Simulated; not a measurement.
# Sn chain started as a dimerised line: period, moment and channels by functional, part 2 of 4

How many channels does the Sn chain started as a dimerised line carry, and how sure is the answer?

DFT PBE, plane waves, PAW; relaxation of a chain's period (the session's first sound run).

So far. Step 2 (Relaxation of atoms and period, level PBE, cutoff 420 …): The cell's length comes to 5.487 Å with no moment. The two atoms stand evenly on a line, so the true period is half of it.

## (3) The wire at its relaxed period, level PBE, functional PBE

This step: DFT PBE, plane waves, PAW; channels and complex bands of a perfect chain.

At the relaxed period the Bloch states of the perfect chain are found at each energy: those that move forward count the open channels, and those that decay describe how a disturbance dies away inside the wire itself. An energy step of 0.035 eV is under the 0.039 eV that the program asks for its thermal average at 300 K.

input.yaml reads:

```yaml
crystal:
  lattice:
    - [7.5, 0.0, 0.0]
    - [0.0, 7.5, 0.0]
    - [0.0, 0.0, 5.4873998569]
  atoms:
    - { symbol: Sn, position: [0.5, 0.5, 0.974998935] }
    - { symbol: Sn, position: [0.5, 0.5, 0.475001065] }
kpoints:
  mp_grid: { grid: [1, 1, 15] }
  band_path: { path: ["Γ", Z], npoints: 60 }
scf:
  occupations: { method: fermi_dirac, width: 0.05 }
hamiltonian:
  xc: pbe
output:
  transmission:
    e_range: [-2, 2]
    de: 0.035
    kmesh: [1, 1]
    reduced_basis: true
    leads: [[0, 0]]
  dos: { projected: true, e_range: [-6, 4] }
  write_potential: true
  write_density: true
  volumetric_format: npy
  elf: true
```

Launch:

```console
$ dft run input.yaml --threads 4 --pin off --max-ram 8192MiB --backend cpu --events-out ev --progress --plain --runs-dir out
```

Numbers of over 12 decimals in the logs are rounded to 6 here.

Output:

```text
Warning: the atoms were moved onto the symmetric positions of the space group found under crystal.symmetry.tolerance 1.0e-5 (fractional; no operation is sought that the atoms, as they stand in a round, miss by more than twice it, and no atom is moved by as much as it), and the run uses the moved positions. Before a round's move an operation carried an atom to 1.17e-5 Å from where it should land, the largest such dist [...]
[...]
Crystal: 2 atoms, lattice volume = 308.666 Å³
Basis set: ecut = 420 eV, 6091 PW (Γ)
Bands: 18, of which v1, the nominal top of the filled ones, is band 14 counted from 1 (13 counted from 0)
Symmetry: 32 space group operations
[...]
k-points: 8 of 15
[...]
SCF iter   1: F=—  HF=-12045.685557 eV  |F-HF|=—  |Δ(HF+E_count)|=         —  Δρ=1.37e-3  dr2=7.98e-3  ethr=1.77e-3  ⟨swp⟩=6.0  Hψ=762  notcnv=0
[...]
SCF iter   6: F=-12045.684650 eV  HF=-12045.684650 eV  |F-HF|=1.47e-9  |Δ(HF+E_count)|=   2.19e-7  Δρ=1.48e-6  dr2=1.37e-8  ethr=3.57e-10  ⟨swp⟩=5.8  Hψ=536  notcnv=0
SCF 1 converged in 6 iterations: F = -12045.684650 eV  dr2 = 1.37e-8
[...]
NSCF: frozen V_eff on 61 k-points
transmission: 7 of 42 steps passed
transmission: 14 of 42 steps passed
[...]
transmission: 42 of 42 steps passed
WARN: The output density's exchange-correlation potential varies sharply where the density is thin. Do not read a vacuum level from v_tot or v_xc, or from such a field of the output density. On a cell that repeats whose density bears no net charge and no dipole along the vacuum's axis use v_es (v_loc + v_h of the components); under efield.dipole_correction with no amplitude use v_es + v_field, which holds any externa [...]
SCF converged after 6 iterations
Free energy (F): -12045.684650 eV
[...]
Internal energy: -12045.667139 eV  (E = F + TS)
E sigma→0 (E₀):  -12045.675895 eV
Entropy (-TS):   -0.017510 eV (-8.755 meV/atom)
Fermi energy:    -1.705992 eV
[...]
--- Band table (eV; the first three rows and the last of 8) ---
  k-point 0: bands = [... 10 lower, -10.0590, -4.9247, -4.3508, -2.5414, -2.5414, 1.2991, 1.4925, 1.4925]
  k-point 1: bands = [... 10 lower, -10.0369, -5.4196, -3.8021, -2.5162, -2.5162, 1.3206, 1.3730, 1.3730]
  k-point 2: bands = [... 10 lower, -9.9705, -6.0686, -2.9926, -2.4407, -2.4407, 1.0672, 1.0672, 1.3852]
  k-point 7: bands = [... 10 lower, -8.9495, -8.5999, -1.3453, -1.3453, -0.9964, -0.9964, 1.8207, 2.2983]
--- Transmission ---
  basis      : 497 plane waves across, 7 finite elements along
  points     : 1, standing for a mesh of 1 x 1
  filling    : by the input's occupations and mesh, since the crystals that have channels conduct as metals do. If one of these is a semiconductor, that mesh has misplaced its level
  energies   : 115 from -2.000000 to 1.990000 eV about the Fermi level, 0.035000 eV apart; the leads are filled to 0.000000 eV, and channels, transmission and decay are at -0.005000 eV
  crystal 0  : Sn2, at the sites [0, 0], period 5.4874 Å: whole cells are its period
    offset         : up to 0.0000 Å between an atom of the period and one for which it stands
    filled         : 10.0 meV over the level at which it is neutral
    channels       : 3.000000e0 a spin
    conductance    : 4.1323e14 S/m² at 300 K; may be off by some 0.0 % by where its bands' edges are placed, 0.0 % from the distance to neutral
```

The job ended after 14 s (4 threads of Arm Neoverse V2, shared host; peak memory 0.56 GiB).

This step gave:

- energy at zero smearing: -12045.6759 eV
- channels at the energy nearest the Fermi level, one spin: 3
- conductance of the lead as this run defines it: 3.000 G₀
- band gap: 0 eV

Table of open channels of the lead, one spin by energy, zero at the Fermi level:

```csv
energy (eV),"open channels of the lead, one spin"
-2.000,1
-1.790,1
-1.615,1
-1.405,1
-1.195,1
-0.985,1
-0.810,3
-0.600,3
-0.390,3
-0.215,3
-0.005,3
0.205,3
0.415,3
0.590,3
0.800,3
1.010,3
1.185,3
1.395,3
1.605,3
1.815,3
```

The slowest values at each energy, most degenerate partners merged, listed up to 1.5 1/Å. Table of Im kz of the slowest decaying states by energy, zero at the Fermi level:

```csv
energy (eV),decay 1 (Å⁻¹),decay 2 (Å⁻¹),decay 3 (Å⁻¹),decay 4 (Å⁻¹)
-2.000,0.510,1.16,1.31,1.42
-1.790,0.463,1.14,1.28,1.40
-1.615,0.420,1.12,1.27,1.39
-1.405,0.360,1.09,1.24,1.37
-1.195,0.287,1.07,1.22,1.35
-0.985,0.185,1.04,1.20,1.34
-0.810,1.02,1.18,1.32,1.34
-0.600,0.987,1.15,1.30,1.32
-0.390,0.958,1.13,1.28,1.30
-0.215,0.933,1.11,1.27,1.28
-0.005,0.902,1.08,1.25,1.26
0.205,0.870,1.05,1.23,1.23
0.415,0.836,1.03,1.21,1.21
0.590,0.807,1.00,1.19,1.19
0.800,0.771,0.976,1.17,1.17
1.010,0.734,0.947,1.14,1.15
1.185,0.701,0.921,1.12,1.13
1.395,0.659,0.890,1.09,1.11
1.605,0.615,0.858,1.07,1.08
1.815,0.567,0.825,1.04,1.06
```

Electronic bands along the path, in eV, zero at the Fermi level:

```csv
point,band 11,band 12,band 13,band 14,band 15,band 16,band 17,band 18
Γ,-8.35,-3.22,-2.64,-0.84,-0.84,3.01,3.20,3.20
halfway,-8.04,-5.40,-0.48,-0.48,0.28,2.05,2.05,3.31
Z,-7.08,-7.08,0.53,0.53,0.53,0.53,3.95,3.95
```

The electronic bands as a text plot (rows in eV, shown from -8.0 to 3.0 only):

```
    2.8 |*******************                          ****
    2.3 |                   ********               ***
    1.9 |                           ********    ***
    1.4 |                                   *******
    1.0 |                               ****       **********
    0.5 |                            ***                    *****
    0.0 |                         ***           ************
   -0.4 |                    *******************
   -0.9 |*********************
   -1.3 |             ***
   -1.8 |        *****
   -2.3 |   *****
   -2.7 |***
   -3.2 |****
   -3.6 |    *****
   -4.1 |         *****
   -4.6 |              ******
   -5.0 |                    ******
   -5.5 |                          ******
   -5.9 |                                ********
   -6.4 |                                        *******
   -6.9 |                                               *********
   -7.3 |                                             ***********
   -7.8 |                             ****************
         Γ                                                      Z
```

ELF in the ca plane at fractional y = 0.500, with atoms of Sn within 0.2 Å of it. It is the smooth field of the valence electrons, not physical close to the nuclei.

Values, 20 rows by 15 columns, each cell a mean:
```
0.00 0.00 0.00 0.00 0.00 0.00 0.00 0.00 0.00 0.00 0.00 0.00 0.00 0.00 0.00
0.03 0.03 0.02 0.02 0.02 0.03 0.03 0.04 0.03 0.02 0.02 0.02 0.02 0.03 0.04
0.15 0.12 0.09 0.08 0.09 0.11 0.14 0.16 0.14 0.10 0.08 0.08 0.10 0.13 0.15
0.31 0.26 0.19 0.16 0.18 0.24 0.30 0.32 0.29 0.22 0.17 0.16 0.21 0.27 0.32
0.48 0.41 0.32 0.26 0.30 0.39 0.47 0.49 0.45 0.37 0.28 0.27 0.34 0.43 0.49
0.54 0.51 0.43 0.37 0.41 0.49 0.54 0.55 0.53 0.48 0.39 0.37 0.45 0.52 0.54
0.43 0.46 0.47 0.44 0.47 0.47 0.43 0.42 0.44 0.48 0.46 0.45 0.48 0.45 0.42
0.33 0.36 0.42 0.47 0.44 0.37 0.33 0.32 0.34 0.38 0.45 0.46 0.40 0.35 0.32
0.11 0.26 0.36 0.45 0.38 0.30 0.14 0.08 0.18 0.32 0.41 0.43 0.34 0.23 0.09
0.01 0.15 0.33 0.42 0.36 0.22 0.02 0.00 0.05 0.26 0.38 0.41 0.31 0.10 0.00
0.03 0.20 0.34 0.43 0.37 0.26 0.06 0.01 0.09 0.29 0.39 0.42 0.32 0.15 0.02
0.24 0.33 0.38 0.46 0.41 0.34 0.27 0.22 0.29 0.35 0.43 0.45 0.37 0.31 0.23
0.37 0.40 0.46 0.46 0.46 0.42 0.38 0.37 0.38 0.43 0.47 0.46 0.45 0.39 0.37
0.51 0.51 0.46 0.41 0.44 0.50 0.51 0.50 0.51 0.49 0.43 0.42 0.48 0.51 0.50
0.53 0.47 0.38 0.31 0.35 0.45 0.52 0.54 0.51 0.43 0.33 0.32 0.40 0.49 0.53
0.40 0.33 0.25 0.21 0.23 0.31 0.38 0.41 0.37 0.29 0.22 0.21 0.27 0.35 0.40
0.22 0.18 0.14 0.11 0.13 0.17 0.21 0.23 0.21 0.16 0.12 0.12 0.15 0.19 0.23
0.08 0.07 0.05 0.04 0.05 0.06 0.08 0.09 0.07 0.06 0.04 0.04 0.05 0.07 0.08
0.01 0.01 0.00 0.00 0.00 0.01 0.01 0.01 0.01 0.01 0.00 0.00 0.01 0.01 0.01
0.00 0.00 0.00 0.00 0.00 0.00 0.00 0.00 0.00 0.00 0.00 0.00 0.00 0.00 0.00
```
Columns run along c (5.5 Å), rows up along a (7.5 Å). Atoms in or near the plane, at fractional coordinates: Sn at (0.97, 0.50), Sn at (0.48, 0.50).

Electrostatic potential energy in the ca plane at fractional y = 0.500, with atoms of Sn within 0.2 Å of it. With pseudopotentials it is smooth inside the atoms' cores, unlike the true potential.

Ten even steps from '_' (-19 eV) to '@' (14 eV), each cell a mean:
```
******************************
******************************
******************************
******************************
******************************
++++******++++++++++******++++
--==++++++==----==++++++++==--
__..==++==::______::====--____
++__..==::__==##--__----__..**
@@--__--....@@@@%%__::--__**@@
@@::__--::__##@@**__::--__--@@
..__::==--____::__..====::__..
..--==++++--::..::==++++==::..
==++++**++++++==++++++**++++==
++************++************++
******************************
******************************
******************************
******************************
******************************
```
Columns run along c (5.5 Å; values clipped at the 3rd and 97th percentile), rows up along a (7.5 Å). Atoms in or near the plane, at fractional coordinates: Sn at (0.97, 0.50), Sn at (0.48, 0.50).

Valence density in the ca plane at fractional y = 0.500, with atoms of Sn within 0.2 Å of it. It is the smooth field of the valence electrons, not physical close to the nuclei.

Ten steps, logarithmic in the rise over the least value, from '_' (0 e/Å³) to '@' (14 e/Å³), each cell a mean:
```
______________________________
______________________________
______________________________
______________________________
______________________________
______________________________
::..........::::............::
==--::..::::====--::....::--==
##++--::::==##%%**==::::--**##
@@##==::--**@@@@%%++--::==##@@
%%**--::--++%%@@##==::::==##@@
**==::::::--++**++--::::::==**
--::......::::--::........::--
....______..........______....
______________________________
______________________________
______________________________
______________________________
______________________________
______________________________
```
Columns run along c (5.5 Å), rows up along a (7.5 Å). Atoms in or near the plane, at fractional coordinates: Sn at (0.97, 0.50), Sn at (0.48, 0.50).

By hand: the program gives 4.1323 × 10^14 S/m² over the cell's cross-section of 56.25 Å² = 5.625 × 10^-19 m², so one cell conducts 2.324 × 10^-4 S. Divided by G0 = 2e²/h = 7.748 × 10^-5 S this is 3.00 G0, a resistance of 4.30 kΩ.

At the computed energy nearest the Fermi level there are 3 channels a spin, and the thermal average gives 3.00 G₀.

## (4) Relaxation of atoms and period

This step: DFT PBEsol, plane waves, PAW; relaxation of a chain's period.

The relaxation is repeated under another functional. PBEsol weakens PBE's gradient terms and usually lands between LDA and PBE.

input.yaml reads:

```yaml
crystal:
  lattice:
    - [7.5, 0.0, 0.0]
    - [0.0, 7.5, 0.0]
    - [0.0, 0.0, 5.282]
  atoms:
    - { symbol: Sn, position: [0.5, 0.5, 0.0], spin: 0.5 }
    - { symbol: Sn, position: [0.5, 0.5, 0.45], spin: 0.5 }
magnetization:
  spin_polarized: true
kpoints:
  mp_grid: { grid: [1, 1, 16] }
scf:
  occupations: { method: fermi_dirac, width: 0.05 }
hamiltonian:
  xc: pbesol
relax:
  cell: { fix: [a, b, alpha, beta, gamma] }
  max_steps: 60
```

Output:

```text
[...]
Crystal: 2 atoms, lattice volume = 297.113 Å³
Basis set: ecut = 420 eV, 5833 PW (Γ), exchange–correlation on 108×108×72 points (8 copies of the dense FFT grid, shifted against one another)
Bands: 19, of which v1, the nominal top of the filled ones, is band 14 counted from 1 (13 counted from 0)
Symmetry: 16 space group operations
[...]
0.000000       0.235464       0.000000
        0.000000       0.000000       0.003576
  P = ⅓ Tr σ = 0.1582 GPa (1.582 kbar)
--- Relaxed structure (5 steps of the walk, 5 accepted, 1 SCFs on fresh bases) ---
[...]
cell:  # Å, volume = 304.7581 Å³
    - [7.5, 0.0, 0.0]
    - [0.0, 7.5, 0.0]
    - [0.0, 0.0, 5.417922]
  atoms:
    - { symbol: Sn, position: [0.5, 0.5, -0.025000] }
    - { symbol: Sn, position: [0.5, 0.5, 0.475000] }
[key lines of the parts left out:]
SCF converged after 5 iterations
Magnetization: -0.0000 μB (14.0000 up, 14.0000 down)
Free energy (F): -11896.434120 eV
Fermi energy:    -1.797462 eV
```

Elapsed: 10 s, on 4 threads; peak memory 0.58 GiB.

Step by step:

```csv
step,energy less that of the first step (eV),largest force component (eV/Å),pressure (GPa),volume (Å³)
1,0.0000,4.2058,1.46,297.11
2,-0.3560,1.9594,1.07,294.52
3,-0.5494,0.1471,0.06,306.27
4,-0.5520,0.0032,0.19,304.31
5,-0.5521,0.0000,0.16,304.76
6*,-0.5526,0.0000,0.16,304.76
```

Relaxation steps marked * repeat the geometry before them on a plane-wave basis chosen anew for their cell, so energy and pressure can jump there.

The run keeps the 16 symmetry operations that it works with, so distortions that break them were not tested.

```csv
cell as run,before,after,change
c (Å),5.282,5.418,+2.6 %
```

The atoms that moved most (Å, along periodic axes as changes of fractional coordinates times the final cell, across vacuum about the mean position):

```csv
atom,dx,dy,dz,length
Sn1,0.000,0.000,-0.135,0.135
Sn2,0.000,0.000,0.135,0.135
```

Final coordinates:

```
Sn
1.0
     7.50000    0.00000    0.00000
     0.00000    7.50000    0.00000
     0.00000    0.00000    5.41792
Sn
2
Cartesian
  3.7500 3.7500 -0.1354
  3.7500 3.7500 2.5735
```

The cell's length comes to 5.418 Å, -1.3 % against the first run, with no moment. The two atoms stand evenly on a line, so the true period is half of it.

## (5) The perfect wire, level PBEsol, functional PBEsol

This step: DFT PBEsol, plane waves, PAW; channels and complex bands of a perfect chain.

The channels are counted again under PBEsol, at the period that it gave.

input.yaml reads:

```yaml
crystal:
  lattice:
    - [7.5, 0.0, 0.0]
    - [0.0, 7.5, 0.0]
    - [0.0, 0.0, 5.4179217498]
  atoms:
    - { symbol: Sn, position: [0.5, 0.5, 0.974999886] }
    - { symbol: Sn, position: [0.5, 0.5, 0.475000114] }
kpoints:
  mp_grid: { grid: [1, 1, 15] }
  band_path: { path: ["Γ", Z], npoints: 60 }
scf:
  occupations: { method: fermi_dirac, width: 0.05 }
hamiltonian:
  xc: pbesol
output:
  transmission:
    e_range: [-2, 2]
    de: 0.035
    kmesh: [1, 1]
    reduced_basis: true
    leads: [[0, 0]]
  dos: { projected: true, e_range: [-6, 4] }
```

Output:

```text
[...]
Crystal: 2 atoms, lattice volume = 304.758 Å³
Basis set: ecut = 420 eV, 5979 PW (Γ)
Bands: 18, of which v1, the nominal top of the filled ones, is band 14 counted from 1 (13 counted from 0)
Symmetry: 32 space group operations
[...]
k-points: 8 of 15
[...]
k-point 7: bands = [... 10 lower, -9.0747, -8.7163, -1.3988, -1.3988, -1.0374, -1.0374, 1.9764, 2.4073]
--- Transmission ---
  basis      : 497 plane waves across, 7 finite elements along
  points     : 1, standing for a mesh of 1 x 1
[...]
crystal 0  : Sn2, at the sites [0, 0], period 5.4179 Å: whole cells are its period
[...]
filled         : 5.2 meV under the level at which it is neutral
    channels       : 3.000000e0 a spin
[...]
[key lines of the parts left out:]
SCF converged after 6 iterations
Free energy (F): -11896.430856 eV
Fermi energy:    -1.770848 eV
```

Run time: 16 s. Hardware: 4 threads; peak memory 0.57 GiB; 58 s of CPU time.

Table of open channels of the lead, one spin by energy, zero at the Fermi level:

energy (eV), open channels of the lead, one spin and a bar from the least value:
```
    -2.00       1.00 
    -1.90       1.00 
    -1.79       1.00 
    -1.69       1.00 
    -1.58       1.00 
    -1.48       1.00 
    -1.37       1.00 
    -1.23       1.00 
    -1.12       1.00 
    -1.02       1.00 
    -0.92       1.00 
    -0.81       3.00 ##############################
    -0.70       3.00 ##############################
    -0.60       3.00 ##############################
    -0.49       3.00 ##############################
    -0.39       3.00 ##############################
    -0.28       3.00 ##############################
    -0.18       3.00 ##############################
    -0.07       3.00 ##############################
    -0.01       3.00 ##############################
     0.07       3.00 ##############################
     0.17       3.00 ##############################
     0.28       3.00 ##############################
     0.38       3.00 ##############################
     0.48       3.00 ##############################
     0.59       3.00 ##############################
     0.69       3.00 ##############################
     0.80       3.00 ##############################
     0.91       3.00 ##############################
     1.01       3.00 ##############################
     1.11       3.00 ##############################
     1.22       3.00 ##############################
     1.36       3.00 ##############################
     1.47       3.00 ##############################
     1.57       3.00 ##############################
     1.68       3.00 ##############################
     1.78       3.00 ##############################
     1.89       3.00 ##############################
     1.99       3.00 ##############################
```

At the computed energy nearest the Fermi level there are 3 channels a spin, and the thermal average gives 3.00 G₀.

[end of part 2 of 4]

[Logs are printed without paths, hosts, clocks, repeated set-up lines and the standing remarks that a program may print on its own settings, such as how far it seeks lower states.]

[Hosts, paths, dates, database ids (printed as entryN), source tags and the programs' standing remarks are cut or masked in the printed files.]
